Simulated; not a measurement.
# GaSb wire along [111], 14 atoms a period, H-terminated: bands by functional

Aim: is the GaSb wire along [111], 14 atoms a period, H-terminated a metal or a semiconductor?

Method: DFT PBE, plane waves, PAW; relaxation of a wire's period; PAW set soft_1, in the first sound run; inputs show where later runs differ.

### 1. The structure

The cell holds 32 atoms: 7 Ga, 7 Sb and 18 H. Its edges and angles: a = 14.049 Å, b = 15.010 Å, c = 10.756 Å, α = 90.0°, β = 90.0°, γ = 90.0°. Vacuum lies along a and b. The structure's axis is c.

### 2. Relaxing the period

Band widths follow the bond lengths, so the wire is relaxed first. The atoms and the third cell vector are free; the box across stays fixed as vacuum. A Fermi-Dirac smearing is set since the result may be a metal. The pressure printed is a third of the stress's trace over the whole box, vacuum included; only the stress along the axis is relaxed.

File input.yaml:

```yaml
crystal:
  lattice:
    - [14.049, 0.0, 0.0]
    - [0.0, 15.01, 0.0]
    - [0.0, 0.0, 10.756035515]
  atoms:
    - { symbol: Ga, position: [0.499995414, 0.494660904, 0.0] }
    - { symbol: Sb, position: [0.499995414, 0.494660904, 0.25] }
    - { symbol: H, position: [0.251890129, 0.459831337, 0.284368576] }
    - { symbol: H, position: [0.343716209, 0.310966752, 0.284368576] }
    - { symbol: H, position: [0.408169334, 0.713184623, 0.284368576] }
    - { symbol: H, position: [0.591821494, 0.713184623, 0.284368576] }
    - { symbol: H, position: [0.656274619, 0.310966752, 0.284368576] }
    - { symbol: H, position: [0.748100699, 0.459831337, 0.284368576] }
    - { symbol: Ga, position: [0.343716209, 0.410209809, 0.333333333] }
    - { symbol: Ga, position: [0.499995414, 0.663563095, 0.333333333] }
    - { symbol: Ga, position: [0.656274619, 0.410209809, 0.333333333] }
    - { symbol: Sb, position: [0.343716209, 0.410209809, 0.583333333] }
    - { symbol: Sb, position: [0.499995414, 0.663563095, 0.583333333] }
    - { symbol: Sb, position: [0.656274619, 0.410209809, 0.583333333] }
    - { symbol: H, position: [0.251890129, 0.628733528, 0.61770191] }
    - { symbol: H, position: [0.499995414, 0.226515656, 0.61770191] }
    - { symbol: H, position: [0.748100699, 0.628733528, 0.61770191] }
    - { symbol: H, position: [0.242010107, 0.355249255, 0.63756645] }
    - { symbol: H, position: [0.499995414, 0.773484202, 0.63756645] }
    - { symbol: H, position: [0.757980721, 0.355249255, 0.63756645] }
    - { symbol: Ga, position: [0.343716209, 0.579111999, 0.666666667] }
    - { symbol: Ga, position: [0.499995414, 0.325758713, 0.666666667] }
    - { symbol: Ga, position: [0.656274619, 0.579111999, 0.666666667] }
    - { symbol: Sb, position: [0.343716209, 0.579111999, 0.916666667] }
    - { symbol: Sb, position: [0.499995414, 0.325758713, 0.916666667] }
    - { symbol: Sb, position: [0.656274619, 0.579111999, 0.916666667] }
    - { symbol: H, position: [0.242010107, 0.524151446, 0.970899784] }
    - { symbol: H, position: [0.343716209, 0.689033107, 0.970899784] }
    - { symbol: H, position: [0.398289313, 0.27079816, 0.970899784] }
    - { symbol: H, position: [0.601701515, 0.27079816, 0.970899784] }
    - { symbol: H, position: [0.656274619, 0.689033107, 0.970899784] }
    - { symbol: H, position: [0.757980721, 0.524151446, 0.970899784] }
kpoints:
  mp_grid: { grid: [1, 1, 8] }
scf:
  occupations: { method: fermi_dirac, width: 0.05 }
hamiltonian:
  xc: pbe
  pseudopotentials: { kind: paw, paw: { folder: soft_1 } }
relax:
  cell: { fix: [a, b, alpha, beta, gamma] }
  max_steps: 45
  f_tol: 0.03
```

Started as:

```sh
$ dft run input.yaml --threads 4 --pin off --max-ram 16384MiB --backend cpu --events-out ev --progress --plain --runs-dir out
```

Numbers of over 12 decimals in the logs are rounded to 6 here.

The program printed:

```text
Engine: dft, aarch64-unknown-linux-gnu
Pseudopotentials: kind: paw
Pseudopotential: Ga, paw, valence charge 13, recommended cutoff 420 eV (normal), soft_1/Ga.paw
Pseudopotential: Sb, paw, valence charge 15, recommended cutoff 420 eV (normal), soft_1/Sb.paw
Pseudopotential: H, paw, valence charge 1, recommended cutoff 420 eV (normal), soft_1/H.paw
Functional definition: PBE
  parameter kappa = 0.804
  parameter beta = 0.066725
  exchange = pbe_x(kappa = kappa, mu = beta*pi^2/3)
  correlation = pbe_c(beta = beta)
Crystal: 32 atoms, lattice volume = 2268.184 Å³
Basis set: ecut = 420 eV, 44335 PW (Γ), exchange–correlation on 192×216×144 points (8 copies of the dense FFT grid, shifted against one another)
Bands: 139, of which v1, the nominal top of the filled ones, is band 107 counted from 1 (106 counted from 0)
Symmetry: 2 space group operations
Space group: Pm (ITA 6), of the structure as read, at distance tolerance 1.3e-4 Å
k-points: 5 of 8 (time reversal used)
Non-local potential: Ga, projectors of the file, l = 0: 2, l = 1: 2, l = 2: 3, l = 3: 1
Non-local potential: Sb, projectors of the file, l = 0: 2, l = 1: 2, l = 2: 2, l = 3: 1
Non-local potential: H, projectors of the file, l = 0: 2, l = 1: 1
PAW form: soft (Blöchl's): semilocal exchange-correlation on the pseudo side does not see the compensation charge
PAW one-centre angular grid: Ga, 590 points (default); XC on 64 Gauss nodes
PAW one-centre angular grid: Sb, 590 points (default); XC on 64 Gauss nodes
PAW one-centre angular grid: H, 110 points (default); XC on 64 Gauss nodes
Initial density: superposition of atomic densities (neutral atoms: chi_scale 0, normalization atom)
Initial wavefunctions: pseudopotential atomic-orbital guess
Functional: x = pbe(κ = 0.804, μ = 0.219515), c = pbe(β = 0.066725)
SCF iter   1: F=—  HF=-72158.629999 eV  |F-HF|=—  |Δ(HF+E_count)|=         —  Δρ=2.78e-2  dr2=1.89e1  ethr=3.10e-3  ⟨swp⟩=7.2  Hψ=3129  notcnv=0  defer=23
preconditioner: auto → Resta (q_TF=auto, 1.841 Å⁻¹)  ε∞=1.5  [insulator: Δε(μ)=2.623 eV  Ē_g=13.253 eV  σ=0.050 eV  W_gap=1.00  n_scr=246 (ndim 8)  ℏωp=9.4 eV  f_vac=0.654  D(μ)=0.00/eV (n_scr^D=0)  ε∞_Penn≈1.5  vacuum switching on, ρ_ref=1.3e-2 e/Å³]
SCF iter   2: F=—  HF=-72153.322603 eV  |F-HF|=—  |Δ(HF+E_count)|=    5.31e0  Δρ=1.07e-2  dr2=2.99e0  ethr=3.10e-3  ⟨swp⟩=3.2  Hψ=1219  notcnv=0  defer=116
SCF iter   3: F=—  HF=-72152.763647 eV  |F-HF|=—  |Δ(HF+E_count)|=   5.59e-1  Δρ=3.86e-3  dr2=8.47e-1  ethr=1.40e-3  ⟨swp⟩=3.2  Hψ=1021  notcnv=0  defer=118
SCF iter   4: F=—  HF=-72152.578998 eV  |F-HF|=—  |Δ(HF+E_count)|=   1.85e-1  Δρ=1.26e-3  dr2=3.14e-2  ethr=3.96e-4  ⟨swp⟩=4.0  Hψ=1044  notcnv=0  defer=118
SCF iter   5: F=—  HF=-72152.581639 eV  |F-HF|=—  |Δ(HF+E_count)|=   2.64e-3  Δρ=4.45e-4  dr2=3.47e-3  ethr=1.47e-5  ⟨swp⟩=2.0  Hψ=1194  notcnv=0  defer=123
SCF iter   6: F=—  HF=-72152.581749 eV  |F-HF|=—  |Δ(HF+E_count)|=   1.10e-4  Δρ=1.56e-4  dr2=4.79e-4  ethr=1.62e-6  ⟨swp⟩=2.0  Hψ=932  notcnv=0  defer=123
SCF iter   7: F=—  HF=-72152.581915 eV  |F-HF|=—  |Δ(HF+E_count)|=   1.66e-4  Δρ=4.96e-5  dr2=5.74e-5  ethr=2.24e-7  ⟨swp⟩=2.0  Hψ=932  notcnv=0  defer=123
SCF iter   8: F=—  HF=-72152.582104 eV  |F-HF|=—  |Δ(HF+E_count)|=   1.89e-4  Δρ=1.34e-5  dr2=4.86e-6  ethr=2.68e-8  ⟨swp⟩=2.0  Hψ=907  notcnv=0  defer=123
SCF iter   9: F=—  HF=-72152.582106 eV  |F-HF|=—  |Δ(HF+E_count)|=   2.27e-6  Δρ=5.37e-6  dr2=5.61e-7  ethr=2.27e-9  ⟨swp⟩=2.0  Hψ=922  notcnv=0  defer=123
SCF iter  10: F=-72152.582107 eV  HF=-72152.582107 eV  |F-HF|=4.53e-8  |Δ(HF+E_count)|=   1.03e-6  Δρ=1.74e-6  dr2=8.65e-8  ethr=4.67e-11  ⟨swp⟩=5.0  Hψ=2315  notcnv=0
SCF 1 converged in 10 iterations: F = -72152.582107 eV  dr2 = 8.65e-8
  greatest PAW one-centre occupation: 0.995 electrons in one spin orbital (limit 2), on the Sb atom at site 25 (counted from 0), in its partial waves of l = 2
relax step   1: F+E_penalty+E_count = -72152.58210724 eV  Δ(F+E_penalty+E_count) = +0.000e0 eV  max|allowed force component| = 1.279e0 eV/Å  Δτ_max = 0.0000 Å  P = -0.331 GPa  Ω = 2268.184 Å³  fix = [a, b, alpha, beta, gamma]  reactions: a -0.437, b -0.440 GPa; alpha -0.001 GPa/rad  (10 SCF iters, dr2 threshold 1.00e-7 eV, accepted)
Crystal: 32 atoms, lattice volume = 2265.448 Å³
Basis set: ecut = 420 eV, 44263 PW (Γ), exchange–correlation on 192×216×144 points (8 copies of the dense FFT grid, shifted against one another)
Initial density: handed on by an earlier stage of this run
Initial wavefunctions: those handed on with the density
iter 1 solved again at ethr=1.50e-4 eV; its pass at ethr=3.10e-3 eV (dr2=3.21e-1 eV) is discarded
SCF iter   1: F=—  HF=-72153.606664 eV  |F-HF|=—  |Δ(HF+E_count)|=         —  Δρ=4.70e-3  dr2=3.22e-1  ethr=1.50e-4  ⟨swp⟩=6.0  Hψ=3083  notcnv=0
preconditioner: auto → Resta (q_TF=auto, 1.841 Å⁻¹)  ε∞=1.5  [insulator: Δε(μ)=2.511 eV  Ē_g=13.050 eV  σ=0.050 eV  W_gap=1.00  n_scr=246 (ndim 8)  ℏωp=9.4 eV  f_vac=0.697  D(μ)=0.00/eV (n_scr^D=0)  ε∞_Penn≈1.5  vacuum switching on, ρ_ref=1.2e-2 e/Å³]
SCF iter   2: F=—  HF=-72153.536132 eV  |F-HF|=—  |Δ(HF+E_count)|=   7.05e-2  Δρ=2.29e-3  dr2=5.12e-2  ethr=1.50e-4  ⟨swp⟩=6.8  Hψ=1254  notcnv=0  defer=1
SCF iter   3: F=—  HF=-72153.536712 eV  |F-HF|=—  |Δ(HF+E_count)|=   5.79e-4  Δρ=6.07e-4  dr2=1.25e-2  ethr=2.39e-5  ⟨swp⟩=2.0  Hψ=1206  notcnv=0  defer=99
SCF iter   4: F=—  HF=-72153.534733 eV  |F-HF|=—  |Δ(HF+E_count)|=   1.98e-3  Δρ=1.90e-4  dr2=1.09e-3  ethr=5.83e-6  ⟨swp⟩=2.0  Hψ=941  notcnv=0  defer=99
SCF iter   5: F=—  HF=-72153.534991 eV  |F-HF|=—  |Δ(HF+E_count)|=   2.58e-4  Δρ=4.46e-5  dr2=4.90e-5  ethr=5.11e-7  ⟨swp⟩=2.0  Hψ=721  notcnv=0  defer=99
SCF iter   6: F=—  HF=-72153.535009 eV  |F-HF|=—  |Δ(HF+E_count)|=   1.81e-5  Δρ=1.76e-5  dr2=8.87e-6  ethr=2.29e-8  ⟨swp⟩=2.0  Hψ=941  notcnv=0  defer=99
SCF iter   7: F=-72153.535009 eV  HF=-72153.535010 eV  |F-HF|=5.81e-7  |Δ(HF+E_count)|=   7.29e-7  Δρ=5.24e-6  dr2=8.75e-7  ethr=1.50e-9  ⟨swp⟩=5.0  Hψ=2505  notcnv=0
SCF 2 converged in 7 iterations: F = -72153.535009 eV  dr2 = 8.75e-7
  greatest PAW one-centre occupation: 0.995 electrons in one spin orbital (limit 2), on the Sb atom at site 24 (counted from 0), in its partial waves of l = 2
relax step   2: F+E_penalty+E_count = -72153.53500937 eV  Δ(F+E_penalty+E_count) = -9.529e-1 eV  max|allowed force component| = 3.724e-1 eV/Å  Δτ_max = 0.1948 Å  P = -0.142 GPa  Ω = 2265.448 Å³  energy of the carried Pulay correction = +2.754e-4 eV  fix = [a, b, alpha, beta, gamma]  reactions: a -0.196, b -0.199 GPa; alpha -0.000 GPa/rad  (7 SCF iters, dr2 threshold 3.20e-6 eV, accepted)
[...]
Initial wavefunctions: pseudopotential atomic-orbital guess (no wavefunctions were taken with the density)
iter 1 solved again at ethr=1.11e-6 eV; its pass at ethr=3.10e-3 eV (dr2=2.36e-3 eV) is discarded
SCF iter   1: F=—  HF=-72153.857687 eV  |F-HF|=—  |Δ(HF+E_count)|=         —  Δρ=2.95e-5  dr2=6.04e-7  ethr=1.11e-6  ⟨swp⟩=5.2  Hψ=5117  notcnv=0
eigensolver tolerance schedule: the retry pair's looser diagonalisation over-reported the residual by 3916.64 of it (diagonalisation noise at an unbounded share of the residual, at the tolerance the schedule requests for it); recorded, not acted on — ethr = c·dr2/N_el stays at c = 1.0e-1
preconditioner: auto → Resta (q_TF=auto, 1.840 Å⁻¹)  ε∞=1.5  [insulator: Δε(μ)=2.624 eV  Ē_g=13.178 eV  σ=0.050 eV  W_gap=1.00  n_scr=246 (ndim 8)  ℏωp=9.4 eV  f_vac=0.700  D(μ)=0.00/eV (n_scr^D=0)  ε∞_Penn≈1.5  vacuum switching on, ρ_ref=1.3e-2 e/Å³]
SCF iter   2: F=—  HF=-72153.860413 eV  |F-HF|=—  |Δ(HF+E_count)|=   2.73e-3  Δρ=1.48e-5  dr2=1.98e-7  ethr=2.82e-10  ⟨swp⟩=3.0  Hψ=1590  notcnv=0
SCF iter   3: F=—  HF=-72153.861454 eV  |F-HF|=—  |Δ(HF+E_count)|=   1.04e-3  Δρ=5.85e-6  dr2=4.15e-8  ethr=9.25e-11  ⟨swp⟩=4.0  Hψ=1451  notcnv=0
SCF iter   4: F=—  HF=-72153.861775 eV  |F-HF|=—  |Δ(HF+E_count)|=   3.22e-4  Δρ=8.03e-7  dr2=6.50e-9  ethr=1.94e-11  ⟨swp⟩=3.8  Hψ=1086  notcnv=0
SCF iter   5: F=—  HF=-72153.861788 eV  |F-HF|=—  |Δ(HF+E_count)|=   1.31e-5  Δρ=1.81e-7  dr2=1.06e-9  ethr=3.04e-12  ⟨swp⟩=3.4  Hψ=1222  notcnv=0
SCF iter   6: F=-72153.861789 eV  HF=-72153.861789 eV  |F-HF|=2.27e-7  |Δ(HF+E_count)|=   7.54e-7  Δρ=7.92e-8  dr2=2.16e-10  ethr=1.00e-12  ⟨swp⟩=5.0  Hψ=2262  notcnv=0
SCF 7 converged in 6 iterations: F = -72153.861789 eV  dr2 = 2.16e-10
relax step   7: F+E_penalty+E_count = -72153.86178926 eV  Δ(F+E_penalty+E_count) = -2.547e-4 eV  max|allowed force component| = 1.979e-2 eV/Å  Δτ_max = 0.0000 Å  P = +0.005 GPa  Ω = 2270.873 Å³  fix = [a, b, alpha, beta, gamma]  reactions: a +0.002, b -0.001 GPa; alpha -0.000 GPa/rad  stress off target by 1.38e-2 GPa on what of the cell is left free  SCF on the basis re-selected at this cell (its energy is not comparable with the rows above)  (6 SCF iters)
basis re-selected at this cell: Δ(F+E_penalty+E_count) = -2.547e-4 eV, ΔP = +0.000 GPa vs the last step (what re-selecting the basis moved, of the pressure what is left beyond the Pulay correction that the steps carried, after the strain that the cell walked since its last selection, with what the two solves' SCF thresholds leave and, on support functions, any second-order correction that the steps lacked; it is no m [...]
SCF converged after 6 iterations
Free energy (F): -72153.861789 eV
Harris-Foulkes:  -72153.861789 eV  (|F-HF|=2.27e-7)
Internal energy: -72153.861789 eV  (E = F + TS)
E sigma→0 (E₀):  -72153.861789 eV
Fermi energy:    -2.033419 eV
--- Per-component energies (eV) ---
  E_band       = -3879.545490
  E_kinetic    = 2148.202474
  E_local      = -81007.975384  (includes V_loc(G=0)·N_el)
  E_nonlocal   = 2097.608503
  E_hartree    = 39740.894520
  E_xc         = -1276.975378
  E_vxc        = -1209.707246  (∫ρ·V_xc dr)
  E_paw        = -45772.697769  (= ΣΔE_a)
  E_vpaw       = -5389.446033  (= ΣTr[D̂ρ^β])
  E_aug_tail   = -0.016983  (compensation charges beyond the density's cutoff)
  E_ewald      = 11917.098228
  E_smearing   = -0.000000  (= −TS)
  E_closure    = 0.000000  (closes the sum)
  Σ components = -72153.861789   (vs F -72153.861789, Δ=0.00e0)
--- Forces (eV/Å), atoms counted from 1 ---
  atom   1  Ga    -0.00000000     0.00000705    -0.00817678
  atom   2  Sb     0.00000000    -0.00003279     0.01978998
  atom   3  H      0.00292550     0.00099905    -0.00376161
  atom   4  H      0.00248886     0.00205414    -0.00364379
  atom   5  H      0.00058452    -0.00323860    -0.00374883
  atom   6  H     -0.00058452    -0.00323860    -0.00374883
  atom   7  H     -0.00248886     0.00205414    -0.00364379
  atom   8  H     -0.00292550     0.00099905    -0.00376161
  atom   9  Ga     0.00291032     0.00175838     0.00050760
  atom  10  Ga    -0.00000000    -0.00324738     0.00053029
  atom  11  Ga    -0.00291032     0.00175838     0.00050760
  atom  12  Sb    -0.00541013    -0.00319958     0.00033796
  atom  13  Sb     0.00000000     0.00644001     0.00040927
  atom  14  Sb     0.00541013    -0.00319958     0.00033796
  atom  15  H      0.00547816    -0.00316549    -0.00127172
  atom  16  H      0.00000000     0.00622097    -0.00124326
  atom  17  H     -0.00547816    -0.00316549    -0.00127172
  atom  18  H     -0.00250580    -0.00144260    -0.00145370
  atom  19  H      0.00000000     0.00296543    -0.00149430
  atom  20  H      0.00250580    -0.00144260    -0.00145370
  atom  21  Ga    -0.00903350     0.00517903    -0.00710613
  atom  22  Ga    -0.00000000    -0.01031026    -0.00711660
  atom  23  Ga     0.00903350     0.00517903    -0.00710613
  atom  24  Sb     0.01052008    -0.00606763     0.00851716
  atom  25  Sb     0.00000000     0.01226058     0.00838876
  atom  26  Sb    -0.01052008    -0.00606763     0.00851716
  atom  27  H     -0.00400680    -0.00458452     0.00200217
  atom  28  H      0.00191576     0.00580622     0.00203103
  atom  29  H     -0.00602000    -0.00124994     0.00204546
  atom  30  H      0.00602000    -0.00124994     0.00204546
  atom  31  H     -0.00191576     0.00580622     0.00203103
  atom  32  H      0.00400680    -0.00458452     0.00200217
  max |Σ_I F_I| component: 1.45e-6 eV/Å
--- Stress (GPa, compression-positive) ---
        0.002025      -0.000000       0.000000
       -0.000000      -0.000674       0.000209
        0.000000       0.000209       0.013799
  P = ⅓ Tr σ = 0.0051 GPa (0.051 kbar)
--- Relaxed structure (6 steps of the walk, 6 accepted, 1 SCFs on fresh bases) ---
  F+E_penalty+E_count = -72153.86178926 eV   max|allowed force component| = 1.979e-2 eV/Å   (the final SCF, on the basis selected at the relaxed cell)
  cell:  # Å, volume = 2270.8725 Å³
    - [14.049, 0, 0]
    - [0, 15.01, 0]
    - [0, 0, 10.768784]
  atoms:
    - { symbol: Ga, position: [0.499995, 0.494680, 0.032471] }
    - { symbol: Sb, position: [0.499995, 0.494657, 0.274888] }
    - { symbol: H, position: [0.249121, 0.465535, 0.285921] }
    - { symbol: H, position: [0.347694, 0.305806, 0.285961] }
    - { symbol: H, position: [0.401450, 0.712546, 0.285890] }
    - { symbol: H, position: [0.598540, 0.712546, 0.285890] }
    - { symbol: H, position: [0.652296, 0.305806, 0.285961] }
    - { symbol: H, position: [0.750870, 0.465535, 0.285921] }
    - { symbol: Ga, position: [0.336430, 0.406237, 0.321507] }
    - { symbol: Ga, position: [0.499995, 0.671467, 0.321489] }
    - { symbol: Ga, position: [0.663561, 0.406237, 0.321507] }
    - { symbol: Sb, position: [0.350267, 0.413751, 0.574586] }
    - { symbol: Sb, position: [0.499995, 0.656536, 0.574564] }
    - { symbol: Sb, position: [0.649724, 0.413751, 0.574586] }
    - { symbol: H, position: [0.246632, 0.631543, 0.627126] }
    - { symbol: H, position: [0.499995, 0.220840, 0.627138] }
    - { symbol: H, position: [0.753359, 0.631543, 0.627126] }
    - { symbol: H, position: [0.254938, 0.362257, 0.643838] }
    - { symbol: H, position: [0.499995, 0.759546, 0.643821] }
    - { symbol: H, position: [0.745053, 0.362257, 0.643838] }
    - { symbol: Ga, position: [0.341099, 0.580559, 0.656659] }
    - { symbol: Ga, position: [0.499995, 0.322913, 0.656698] }
    - { symbol: Ga, position: [0.658892, 0.580559, 0.656659] }
    - { symbol: Sb, position: [0.354942, 0.573069, 0.908627] }
    - { symbol: Sb, position: [0.499995, 0.337889, 0.908654] }
    - { symbol: Sb, position: [0.645048, 0.573069, 0.908627] }
    - { symbol: H, position: [0.252720, 0.530510, 0.971226] }
    - { symbol: H, position: [0.343193, 0.677196, 0.971249] }
    - { symbol: H, position: [0.409515, 0.276301, 0.971258] }
    - { symbol: H, position: [0.590476, 0.276301, 0.971258] }
    - { symbol: H, position: [0.656797, 0.677196, 0.971249] }
    - { symbol: H, position: [0.747271, 0.530510, 0.971226] }
```

The job ended after 5.1 min (4 threads of Arm Neoverse V1, shared host; peak memory 5.1 GiB).

The steps of the relaxation:

| step | energy less that of the first step (eV) | largest force component (eV/Å) | pressure (GPa) | volume (Å³) |
| --- | --- | --- | --- | --- |
| 1 | 0.0000 | 1.2788 | -0.33 | 2268.18 |
| 2 | -0.9529 | 0.3724 | -0.14 | 2265.45 |
| 3 | -1.2443 | 0.1474 | 0.02 | 2264.95 |
| 4 | -1.2657 | 0.0591 | 0.00 | 2267.49 |
| 5 | -1.2755 | 0.0728 | 0.01 | 2271.84 |
| 6 | -1.2794 | 0.0198 | 0.00 | 2270.87 |
| 7* | -1.2797 | 0.0198 | 0.01 | 2270.87 |

Relaxation steps marked * repeat the geometry before them on a plane-wave basis chosen anew for their cell, so energy and pressure can jump there.

The run keeps the 2 symmetry operations that it works with, so distortions that break them were not tested.

| cell as run | before | after | change |
| --- | --- | --- | --- |
| c (Å) | 10.756 | 10.769 | +0.1 % |

The atoms that moved most (Å, along periodic axes as changes of fractional coordinates times the final cell, across vacuum about the mean position):

| atom | dx | dy | dz | length |
| --- | --- | --- | --- | --- |
| Ga1 | 0.000 | 0.000 | 0.350 | 0.350 |
| Sb2 | 0.000 | 0.000 | 0.268 | 0.268 |
| H18 | 0.182 | 0.105 | 0.068 | 0.220 |
| H20 | -0.182 | 0.105 | 0.068 | 0.220 |
| H19 | 0.000 | -0.209 | 0.067 | 0.220 |
| Sb25 | 0.000 | 0.182 | -0.086 | 0.201 |
| Sb24 | 0.158 | -0.091 | -0.087 | 0.201 |
| Sb26 | -0.158 | -0.091 | -0.087 | 0.201 |

The relaxed structure:

```cif
data_structure
_symmetry_space_group_name_H-M 'P 1'
_symmetry_Int_Tables_number 1
_cell_length_a 14.0490
_cell_length_b 15.0100
_cell_length_c 10.7688
_cell_angle_alpha 90.000
_cell_angle_beta 90.000
_cell_angle_gamma 90.000
_cell_volume 2270.87
loop_
_atom_site_label
_atom_site_type_symbol
_atom_site_fract_x
_atom_site_fract_y
_atom_site_fract_z
_atom_site_occupancy
Ga1 Ga 0.50000 0.49468 0.03247 1
Sb2 Sb 0.50000 0.49466 0.27489 1
H3 H 0.24912 0.46554 0.28592 1
H4 H 0.34769 0.30581 0.28596 1
H5 H 0.40145 0.71255 0.28589 1
H6 H 0.59854 0.71255 0.28589 1
H7 H 0.65230 0.30581 0.28596 1
H8 H 0.75087 0.46554 0.28592 1
Ga9 Ga 0.33643 0.40624 0.32151 1
Ga10 Ga 0.50000 0.67147 0.32149 1
Ga11 Ga 0.66356 0.40624 0.32151 1
Sb12 Sb 0.35027 0.41375 0.57459 1
Sb13 Sb 0.50000 0.65654 0.57456 1
Sb14 Sb 0.64972 0.41375 0.57459 1
H15 H 0.24663 0.63154 0.62713 1
H16 H 0.50000 0.22084 0.62714 1
H17 H 0.75336 0.63154 0.62713 1
H18 H 0.25494 0.36226 0.64384 1
H19 H 0.50000 0.75955 0.64382 1
H20 H 0.74505 0.36226 0.64384 1
Ga21 Ga 0.34110 0.58056 0.65666 1
Ga22 Ga 0.50000 0.32291 0.65670 1
Ga23 Ga 0.65889 0.58056 0.65666 1
Sb24 Sb 0.35494 0.57307 0.90863 1
Sb25 Sb 0.50000 0.33789 0.90865 1
Sb26 Sb 0.64505 0.57307 0.90863 1
H27 H 0.25272 0.53051 0.97123 1
H28 H 0.34319 0.67720 0.97125 1
H29 H 0.40951 0.27630 0.97126 1
H30 H 0.59048 0.27630 0.97126 1
H31 H 0.65680 0.67720 0.97125 1
H32 H 0.74727 0.53051 0.97123 1
```

Numbers from this step:

```
cell length along the wire : 10.77 Å
```

The cell's length comes to 10.769 Å with spin left out.

(Continued in part 2 of 2.)

[Logs are printed without paths, hosts, clocks, repeated set-up lines and the standing remarks that a program may print on its own settings, such as how far it seeks lower states.]

[Hosts, paths, dates, database ids (printed as entryN), source tags and the programs' standing remarks are cut or masked in the printed files.]
